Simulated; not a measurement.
# Does disorder add resistance in series? Mo(100) layers with 75 % Al

Two lengths of the disordered region are known. What area resistance does the third give?

**Method.** Plane waves with PAW datasets at their recommended cutoffs (420 eV for most), Fermi-Dirac smearing; ballistic transmission by layer matching. The area resistance is RA = A (h/2e²)(1/T − 1/N), with T the zone-mean transmission per spin and N the lead's channels, both averaged over a few energies near the Fermi level; for magnets each spin is taken apart, with h/e², and the two conduct in parallel. Lateral cell 2x2, PBE, a fresh random draw for each length.

The runs, with one result withheld:

```tsv
length (Å)	channels N	RA (fΩ m²)
6.29	6.677	3.10
12.6	6.635	4.00
18.9	6.635	?
```

Worked fit:

Ohm's law makes RA linear in the length: the slope is (4.00 − 3.10)/(12.6 − 6.29) = 0.142 fΩ m² per Å, or 142 µΩ cm. Then 4.00 + 0.142 × 6.29. Predicted: 4.89 fΩ m².

**The withheld run.**

6.59 fΩ m², so the prediction is 26 % too low. The three lengths together give 277 µΩ cm. Single draws scatter; these runs don't part the causes of the miss, and leave the question open.

**Limits.** The scatterers repeat sideways with the small cell. The slope is a raw one; a model of isotropic scattering puts it 1.00 times the bulk value over these lengths. Atoms sit unrelaxed on the host's lattice, and the pair may not mix at random in practice.

Wall times in the study that this comes from, which may hold more runs than are used here (SCF and transmission, PBE, k-mesh 4×4×1, cutoff 420 eV), all on 4 threads of Arm Neoverse V1, shared host:

| formula | atoms | wall time |
| --- | --- | --- |
| Al3Mo11 | 56 | 8.2 min |
| AlMo2 | 72 | 17 min |
| Al9Mo13 | 88 | 24 min |

[Logs are printed without paths, hosts, clocks, repeated set-up lines and the standing remarks that a program may print on its own settings, such as how far it seeks lower states.]
